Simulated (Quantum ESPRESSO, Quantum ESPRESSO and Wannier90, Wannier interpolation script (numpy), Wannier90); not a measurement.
# 1T MoClI monolayer: anomalous Hall and Nernst conductivities from Wannier functions

How large a transverse current does the Berry curvature of 1T MoClI monolayer drive, and how does it follow the filling?

Calculated with Quantum ESPRESSO and Wannier90; PBE with U = 1 eV on Mo, plane waves, spinors with spin–orbit coupling; Wannier interpolation.

## (1) Starting point

The cell holds 3 atoms: 1 Mo, 1 Cl and 1 I. Its edges and angles: a = 3.766 Å, b = 3.766 Å, c = 16.130 Å, α = 90.0°, β = 90.0°, γ = 120.0°. own sheet built from covalent radii, 13 A of vacuum; start for a relaxation. Vacuum lies along c.

 

## (2) Coarse relaxation

The built sheet is only a guess, so atoms and in-plane cell are relaxed first, cheaply: no spin–orbit coupling and a coarse mesh. The height of the cell is held.

File relax.in:

```
&control
  calculation = 'vc-relax', prefix = 'w', outdir = './tmp', pseudo_dir = './pseudo', forc_conv_thr = 2e-03, etot_conv_thr = 1e-5, nstep = 45
/
&system
  ibrav = 0, nat = 3, ntyp = 3
  ecutwfc = 72
  occupations = 'smearing', smearing = 'fd', degauss = 0.003675
  nspin = 2
  starting_magnetization(1) = 0.214
/
&electrons
  conv_thr = 1e-09, mixing_beta = 0.4, electron_maxstep = 100
/
&ions
/
&cell
  cell_dofree = '2Dxy', press_conv_thr = 2.0
/
CELL_PARAMETERS angstrom
 3.7661400000 0.0000000000 0.0000000000
 -1.8830700000 3.2615730000 0.0000000000
 0.0000000000 0.0000000000 16.1300000000
ATOMIC_SPECIES
 Mo 1.0 Mo.upf
 Cl 1.0 Cl.upf
 I 1.0 I.upf
ATOMIC_POSITIONS crystal
 Mo 0.0000000000 0.0000000000 0.5128934000
 Cl 0.3333333300 0.6666666700 0.5904789800
 I 0.6666666700 0.3333333300 0.3966276200
K_POINTS automatic
 5 5 1 0 0 0
HUBBARD ortho-atomic
 U Mo-4d 1.0
```

Launch:

```console
OMP_NUM_THREADS=1 mpirun -n 4 pw.x -nk 4 -in relax.in > relax.out
```

The program printed:

```text
[excerpt: banner, timings and solver notes left out]
Program PWSCF v.7.5 starts
     bravais-lattice index     =            0
     lattice parameter (alat)  =       7.1170  a.u.
     unit-cell volume          =    1337.0712 (a.u.)^3
     number of atoms/cell      =            3
     number of atomic types    =            3
     number of electrons       =        28.00
     number of Kohn-Sham states=           18
[...]
Called by h_psi:
                                        0.00s GPU  (    1187 calls)
     General routines
     Parallel routines
     Hubbard U routines
=------------------------------------------------------------------------------=
   JOB DONE.
=------------------------------------------------------------------------------=
=------------------------------------------------------------------------------=
   JOB DONE.
=------------------------------------------------------------------------------=
[key lines of the parts left out:]
!    total energy              =    -199.16712133 Ry
total magnetization       =     2.00 Bohr mag/cell
the Fermi energy is     1.3715 ev
convergence has been achieved in  18 iterations
```

Elapsed: 2.8 min, on 4 MPI ranks of Arm Neoverse V1, shared host.

Over 6 geometries the lattice constant goes from 3.766 to 3.765 Å and the thickness between the outer atoms from 3.13 to 3.11 Å; the total force ends at 0.029 eV/Å.

## (3) Relaxation

A finer mesh and a tighter force limit carry the relaxation on; a new start also renews the basis for the changed cell.

File relax.in:

```
&control
  calculation = 'vc-relax', prefix = 'w', outdir = './tmp', pseudo_dir = './pseudo', forc_conv_thr = 4e-04, etot_conv_thr = 1e-5, nstep = 45
/
&system
  ibrav = 0, nat = 3, ntyp = 3
  ecutwfc = 72
  occupations = 'smearing', smearing = 'fd', degauss = 0.003675
  nspin = 2
  starting_magnetization(1) = 0.214
/
&electrons
  conv_thr = 1e-09, mixing_beta = 0.4, electron_maxstep = 100
/
&ions
/
&cell
  cell_dofree = '2Dxy', press_conv_thr = 0.5
/
CELL_PARAMETERS angstrom
 3.7653308611 0.0000000000 0.0000000000
 -1.8826654306 3.2608721794 0.0000000000
 0.0000000000 0.0000000000 16.1300000000
ATOMIC_SPECIES
 Mo 1.0 Mo.upf
 Cl 1.0 Cl.upf
 I 1.0 I.upf
ATOMIC_POSITIONS crystal
 Mo -0.0000000000 -0.0000000000 0.5081962264
 Cl 0.3333333333 0.6666666667 0.5921512855
 I 0.6666666667 0.3333333333 0.3996524880
K_POINTS automatic
 7 7 1 0 0 0
HUBBARD ortho-atomic
 U Mo-4d 1.0
```

The program printed:

```text
[excerpt: banner, timings and solver notes left out]
[banner, memory and clock lines left out]
     bravais-lattice index     =            0
     lattice parameter (alat)  =       7.1154  a.u.
     unit-cell volume          =    1336.4967 (a.u.)^3
     number of atoms/cell      =            3
     number of atomic types    =            3
     number of electrons       =        28.00
[...]
total   stress  (Ry/bohr**3)                   (kbar)     P=       -0.10
   0.00000095   0.00000000  -0.00000000            0.14        0.00       -0.00
   0.00000000   0.00000095   0.00000000            0.00        0.14        0.00
  -0.00000000   0.00000000  -0.00000391           -0.00        0.00       -0.58
     XML data file, charge density, pseudopotentials, collected wavefunctions
                                        0.00s GPU  (    2499 calls)
     Hubbard U routines
     Hubbard U routines
[key lines of the parts left out:]
!    total energy              =    -199.16831074 Ry
total magnetization       =     2.00 Bohr mag/cell
the Fermi energy is     1.2551 ev
convergence has been achieved in  18 iterations
```

The job ended after 6 min (4 MPI ranks; 24 min of CPU time).

Over 13 geometries the lattice constant goes from 3.765 to 3.811 Å and the thickness between the outer atoms from 3.11 to 3.05 Å; the total force ends at 0.0085 eV/Å.

## (4) The state with spin–orbit coupling

Without spin–orbit coupling the anomalous Hall conductivity of a collinear magnet vanishes, so the run uses two-component states. It also sets the energy scale for the windows of the Wannier step. With the coupling on, the direction of the moments lowers the symmetry and decides which components may be finite.

Starting order: parallel moments, majority spin along (0.00, 0.00, 1.00).

File scf.in:

```
&control
  calculation = 'scf', prefix = 'w', outdir = './tmp', pseudo_dir = './pseudo'
/
&system
  ibrav = 0, nat = 3, ntyp = 3
  ecutwfc = 68
  occupations = 'smearing', smearing = 'fd', degauss = 0.003675
  nbnd = 39
  noncolin = .true., lspinorb = .true.
  starting_magnetization(1) = 0.214, angle1(1) = 0.0000, angle2(1) = 0.0000
/
&electrons
  conv_thr = 1e-09, mixing_beta = 0.4, mixing_mode = 'plain', electron_maxstep = 100
/
CELL_PARAMETERS angstrom
 3.81071414 0.00000000 0.00000000
 -1.90535707 3.30017525 0.00000000
 0.00000000 0.00000000 16.13000000
ATOMIC_SPECIES
 Mo 1.0 Mo.upf
 Cl 1.0 Cl.upf
 I 1.0 I.upf
ATOMIC_POSITIONS crystal
 Mo -0.00000000 -0.00000000 0.50721366
 Cl 0.33333333 0.66666667 0.59088819
 I 0.66666667 0.33333333 0.40189815
K_POINTS automatic
 6 6 1 0 0 0
HUBBARD ortho-atomic
 U Mo-4d 1.0
```

Launch:

```console
OMP_NUM_THREADS=1 mpirun -n 4 pw.x -nk 4 -in scf.in > scf.out
```

The program printed:

```text
[excerpt: banner, timings and solver notes left out]
[banner, memory and clock lines left out]
     bravais-lattice index     =            0
     lattice parameter (alat)  =       7.2012  a.u.
     unit-cell volume          =    1368.9083 (a.u.)^3
     number of atoms/cell      =            3
     number of atomic types    =            3
     number of electrons       =        28.00
     number of Kohn-Sham states=           39
     kinetic-energy cutoff     =      68.0000  Ry
     charge density cutoff     =     272.0000  Ry
     scf convergence threshold =      1.0E-09
     mixing beta               =       0.4000
     number of iterations used =            8  plain     mixing
     Exchange-correlation= PBE
                           (   1   4   3   4   0   0   0)
     Noncollinear calculation with spin-orbit
     Hubbard projectors: ortho-atomic
     Hubbard parameters of DFT+U (Dudarev formulation) in eV:
     U(Mo-4d) =  1.0000
     Internal variables: lda_plus_u =T, lda_plus_u_kind = 0
     Internal variables: orbital_resolved =F, hub_pot_fix =F, apply_U = F
     celldm(1)=   7.201206  celldm(2)=   0.000000  celldm(3)=   0.000000
     celldm(4)=   0.000000  celldm(5)=   0.000000  celldm(6)=   0.000000
     crystal axes: (cart. coord. in units of alat)
               a(1) = (   1.000000   0.000000   0.000000 )
               a(2) = (  -0.500000   0.866025   0.000000 )
               a(3) = (   0.000000   0.000000   4.232802 )
     reciprocal axes: (cart. coord. in units 2 pi/alat)
               b(1) = (  1.000000  0.577350 -0.000000 )
               b(2) = (  0.000000  1.154701  0.000000 )
               b(3) = (  0.000000 -0.000000  0.236250 )
     PseudoPot. # 1 for Mo read from file:
     ./pseudo/Mo.upf
     Pseudo is Norm-conserving + core correction, Zval = 14.0
     Generated using ONCVPSP code by D. R. Hamann
     PseudoPot. # 2 for Cl read from file:
     ./pseudo/Cl.upf
     Pseudo is Norm-conserving + core correction, Zval =  7.0
     Generated using ONCVPSP code by D. R. Hamann
     PseudoPot. # 3 for I  read from file:
     ./pseudo/I.upf
     Pseudo is Norm-conserving + core correction, Zval =  7.0
     Generated using ONCVPSP code by D. R. Hamann
     atomic species   valence    mass     pseudopotential
     Mo               14.00     1.00000     Mo( 1.00)
     Cl                7.00     1.00000     Cl( 1.00)
[... cut ...]
          k = 0.3333 0.5774 0.0000 ( 12966 PWs)   bands (ev):
   -60.6642 -59.4943 -36.2704 -35.8532 -34.1052 -33.4675 -33.1639 -32.7824
   -15.6983 -15.6730 -12.9440 -12.9148  -5.1977  -5.1295  -5.1005  -5.0566
    -4.9403  -4.5821  -4.1139  -4.0793  -3.8052  -3.7468  -3.4188  -3.2529
    -0.4746  -0.1013   0.1194   1.5856   1.8313   1.9269   2.0434   2.7094
     2.8702   3.5032   5.3341   5.6850   6.3336   6.5784   6.9527
          k =-0.1667 0.2887 0.0000 ( 12985 PWs)   bands (ev):
   -60.6658 -59.4958 -36.2592 -35.8504 -34.0837 -33.4587 -33.1662 -32.7625
   -15.8418 -15.7985 -13.3554 -13.3368  -5.1782  -4.9946  -4.9053  -4.6474
    -4.4480  -4.3364  -4.1744  -3.8552  -3.2419  -2.9855  -2.6373  -2.5007
    -0.7378  -0.1751   0.1367   1.1744   1.3048   2.0019   2.1865   2.2921
     2.5772   2.9119   4.9891   5.1184   5.5804   5.7583   6.0165
          k =-0.1667 0.4811 0.0000 ( 12927 PWs)   bands (ev):
   -60.6647 -59.4945 -36.2681 -35.8522 -34.0984 -33.4649 -33.1645 -32.7787
   -15.7404 -15.6951 -13.0469 -13.0355  -5.6275  -5.3745  -4.9908  -4.8870
    -4.4489  -4.3527  -4.2243  -3.9214  -3.6597  -3.4279  -3.1711  -2.9312
    -0.7587  -0.0707   0.2029   1.0019   1.8916   2.0715   2.3534   2.6560
     2.8494   3.4869   4.9332   5.2974   5.9738   6.2236   6.5368
          k =-0.3333 0.5774 0.0000 ( 12966 PWs)   bands (ev):
   -60.6642 -59.4942 -36.2712 -35.8528 -34.1033 -33.4666 -33.1641 -32.7847
   -15.7098 -15.6602 -12.9328 -12.9269  -5.2763  -5.1204  -4.9946  -4.9171
    -4.9059  -4.8610  -4.1535  -3.9142  -3.9132  -3.6815  -3.4646  -3.2345
    -0.5013  -0.1969   0.2883   1.7838   1.7992   1.8583   2.0014   2.6153
     2.8989   3.4830   5.3044   5.7049   6.2613   6.6360   7.0128
     the Fermi energy is     1.2610 ev
!    total energy              =    -199.17314801 Ry
     estimated scf accuracy    <          7.5E-10 Ry
     smearing contrib. (-TS)   =      -0.00064406 Ry
     internal energy E=F+TS    =    -199.17250395 Ry
     The total energy is F=E-TS. E is the sum of the following terms:
     one-electron contribution =    -666.90910325 Ry
     hartree contribution      =     335.45415413 Ry
     xc contribution           =     -37.59253656 Ry
     ewald contribution        =     169.81779482 Ry
     Hubbard energy            =       0.05718690 Ry
     total magnetization       =    -0.00    -0.00     2.00 Bohr mag/cell
     absolute magnetization    =     2.07 Bohr mag/cell
     convergence has been achieved in  17 iterations
     XML data file, charge density, pseudopotentials, collected wavefunctions
                                        0.00s GPU  (     266 calls)
     Hubbard U routines
Note: The following floating-point exceptions are signalling: IEEE_UNDERFLOW_FLAG
Note: The following floating-point exceptions are signalling: IEEE_UNDERFLOW_FLAG
Note: The following floating-point exceptions are signalling: IEEE_UNDERFLOW_FLAG
Note: The following floating-point exceptions are signalling: IEEE_UNDERFLOW_FLAG
Note: The following floating-point exceptions are signalling: IEEE_UNDERFLOW_FLAG
Note: The following floating-point exceptions are signalling: IEEE_UNDERFLOW_FLAG
Note: The following floating-point exceptions are signalling: IEEE_UNDERFLOW_FLAG
```

Wall time 2 min (4 MPI ranks).

This step gave:

```
Fermi energy           : 1.261 eV
magnetization          : 0, 0, 2 μB
absolute magnetization : 2.07 μB
```

Spin moment in the sphere by atom:

```tsv
atom	x (μB)	y (μB)	z (μB)	size
Mo1	0.00	0.00	1.51	1.51
Cl2	0.00	0.00	0.02	0.02
I3	0.00	0.00	0.00	0.00
```

The run ends ferromagnetic, in the typed pattern.

## (5) States along a path

A path that lies mostly off the mesh serves as the test of the interpolation.

File bands.in:

```
&control
  calculation = 'bands', prefix = 'w', outdir = './tmp', pseudo_dir = './pseudo', verbosity = 'low'
/
&system
  ibrav = 0, nat = 3, ntyp = 3
  ecutwfc = 68
  occupations = 'smearing', smearing = 'fd', degauss = 0.003675
  nbnd = 39
  noncolin = .true., lspinorb = .true.
  starting_magnetization(1) = 0.214, angle1(1) = 0.0000, angle2(1) = 0.0000
/
&electrons
  conv_thr = 1e-09, mixing_beta = 0.4, mixing_mode = 'plain', electron_maxstep = 100, diago_full_acc = .true.
/
CELL_PARAMETERS angstrom
 3.81071414 0.00000000 0.00000000
 -1.90535707 3.30017525 0.00000000
 0.00000000 0.00000000 16.13000000
ATOMIC_SPECIES
 Mo 1.0 Mo.upf
 Cl 1.0 Cl.upf
 I 1.0 I.upf
ATOMIC_POSITIONS crystal
 Mo -0.00000000 -0.00000000 0.50721366
 Cl 0.33333333 0.66666667 0.59088819
 I 0.66666667 0.33333333 0.40189815
K_POINTS crystal_b
4
 0.00000000 0.00000000 0.00000000 10
 0.50000000 0.00000000 0.00000000 10
 0.33333333 0.33333333 0.00000000 10
 0.00000000 0.00000000 0.00000000 10
HUBBARD ortho-atomic
 U Mo-4d 1.0
```

Launch:

```console
OMP_NUM_THREADS=1 mpirun -n 4 pw.x -nk 4 -in bands.in > bands.out
```

The program printed:

```text
[excerpt: banner, timings and solver notes left out]
[banner, memory and clock lines left out]
     bravais-lattice index     =            0
     lattice parameter (alat)  =       7.2012  a.u.
     unit-cell volume          =    1368.9083 (a.u.)^3
     number of atoms/cell      =            3
     number of atomic types    =            3
     number of electrons       =        28.00
     number of Kohn-Sham states=           39
     kinetic-energy cutoff     =      68.0000  Ry
     charge density cutoff     =     272.0000  Ry
     Exchange-correlation= PBE
[...]
2.9631   3.1321   3.4005   3.6315   4.5362   4.6440   4.9717
          k = 0.0000 0.0000 0.0000 ( 12897 PWs)   bands (ev):
   -60.6679 -59.4977 -36.2441 -35.8470 -34.0584 -33.4477 -33.1688 -32.7353
   -16.0274 -15.9838 -13.7546 -13.7359  -5.6104  -5.2103  -4.4848  -4.4204
    -4.2087  -4.1138  -3.1627  -3.1201  -1.9813  -1.9058  -1.5426  -1.3661
    -0.8218  -0.7787  -0.4591   0.8291   0.9188   1.5063   2.3234   2.5491
     3.0509   3.1969   3.2992   3.5324   4.4378   4.5367   4.9121
     XML data file, pseudopotentials, collected wavefunctions
                                        0.00s GPU  (     562 calls)
     Hubbard U routines
     Hubbard U routines
```

Run time: 3 min. Hardware: 4 MPI ranks; 12 min of CPU time.

## (6) States on the Wannier mesh

This interface needs every point of a uniform mesh, without symmetry, and many empty states for the outer window.

File nscf.in:

```
&control
  calculation = 'nscf', prefix = 'w', outdir = './tmp', pseudo_dir = './pseudo', verbosity = 'low'
/
&system
  ibrav = 0, nat = 3, ntyp = 3
  ecutwfc = 68
  occupations = 'smearing', smearing = 'fd', degauss = 0.003675
  nbnd = 102
  noncolin = .true., lspinorb = .true.
  starting_magnetization(1) = 0.214, angle1(1) = 0.0000, angle2(1) = 0.0000
  nosym = .true., noinv = .true.
/
&electrons
  conv_thr = 1e-09, mixing_beta = 0.4, mixing_mode = 'plain', electron_maxstep = 100, diago_full_acc = .true.
/
CELL_PARAMETERS angstrom
 3.81071414 0.00000000 0.00000000
 -1.90535707 3.30017525 0.00000000
 0.00000000 0.00000000 16.13000000
ATOMIC_SPECIES
 Mo 1.0 Mo.upf
 Cl 1.0 Cl.upf
 I 1.0 I.upf
ATOMIC_POSITIONS crystal
 Mo -0.00000000 -0.00000000 0.50721366
 Cl 0.33333333 0.66666667 0.59088819
 I 0.66666667 0.33333333 0.40189815
K_POINTS crystal
16
 0.0000000000 0.0000000000 0.0000000000 0.06250000
 0.0000000000 0.2500000000 0.0000000000 0.06250000
 0.0000000000 0.5000000000 0.0000000000 0.06250000
 ... (the rest of the uniform mesh)
HUBBARD ortho-atomic
 U Mo-4d 1.0
```

Launch:

```console
OMP_NUM_THREADS=1 mpirun -n 4 pw.x -nk 4 -in nscf.in > nscf.out
```

The program printed:

```text
[excerpt: banner, timings and solver notes left out]
[banner, memory and clock lines left out]
     bravais-lattice index     =            0
     lattice parameter (alat)  =       7.2012  a.u.
     unit-cell volume          =    1368.9083 (a.u.)^3
     number of atoms/cell      =            3
     number of atomic types    =            3
     number of electrons       =        28.00
     number of Kohn-Sham states=          102
     kinetic-energy cutoff     =      68.0000  Ry
     charge density cutoff     =     272.0000  Ry
[...]
11.6373  11.6933  11.8596  11.9329  12.2773  12.3418  12.5061  12.6638
    13.7569  13.8358  13.9788  14.0534  14.1665  14.3312  14.6501  14.7633
    15.0560  15.1547  15.4095  15.5102  15.5589  15.6238  15.7520  15.8327
    16.4414  16.5778  16.7515  16.8829  17.2838  17.4304  17.8683  18.0009
    18.0269  18.1042  18.4474  18.6107  18.9174  19.0000
     the Fermi energy is     1.4127 ev
     (compare with:     1.2610 eV, computed in scf)
     XML data file, pseudopotentials, collected wavefunctions
                                        0.00s GPU  (     279 calls)
     Hubbard U routines
     Hubbard U routines
```

Wall time 5.4 min (4 MPI ranks); 21 min of CPU time.

## (7) The interface to Wannier90

Overlaps between neighbouring points give spreads and the position operator; the spin matrices serve the spin current.

File pw2wan.in:

```
&inputpp
  outdir = './tmp', prefix = 'w', seedname = 'w'
  write_mmn = .true., write_amn = .true., write_spn = .true., spn_formatted = .true.
/
```

Launch:

```console
OMP_NUM_THREADS=1 mpirun -n 4 pw2wannier90.x -in pw2wan.in > pw2wannier90.out
```

The program printed:

```text
[excerpt: banner, timings and solver notes left out]
[banner, memory and clock lines left out]
     Reading nscf_save data
     ./tmp/w.save/
     IMPORTANT: XC functional enforced from input :
     Exchange-correlation= PBE
                           (   1   4   3   4   0   0   0)
     Any further DFT definition will be discarded
     Please, verify this is what you really want
     Reading collected, re-writing distributed wavefunctions
      Spin CASE ( non-collinear )
  Wannier mode is: standalone
  -----------------
  *** Reading nnkp
  -----------------
[...]
0.000000    0.000000    2.146920  2  1  1    1.000000
[... cut ...]
  *** Compute  A projections
  Number of local k points =       16
  AMN calculated
  ---------------
  *** Compute  M
  ---------------
  Number of local k points =       16
  MMN calculated
  ------------------
  *** Compute  Spin
  ------------------
  Number of local k points =       16
  SPIN calculated
  *** Orbital terms are not computed
  *** SHC terms are not computed
  ----------------
  *** Write bands
  ----------------
  *** Plot info is not printed
  *** Parity info is not printed
  ------------
  *** Stop pp
  ------------
     Internal routines:
     Internal routines:
```

Elapsed: 39 s, on 4 MPI ranks; 2.6 min of CPU time.

[end of part 1 of 3]

[Logs and program files are shortened in this print: banners, set-up blocks, solver, clock and traceback lines can be left out without a mark of their own.]

[Logs are printed without paths, hosts, clocks, repeated set-up lines and the standing remarks that a program may print on its own settings, such as how far it seeks lower states.]

[Hosts, paths, dates, database ids (printed as entryN), source tags and the programs' standing remarks are cut or masked in the printed files.]

[Where a cell is said to come from a database of computed structures, the database is the Materials Project.]

[Lattice constants of own cells that a recipe calls measured were typed without a cited source.]
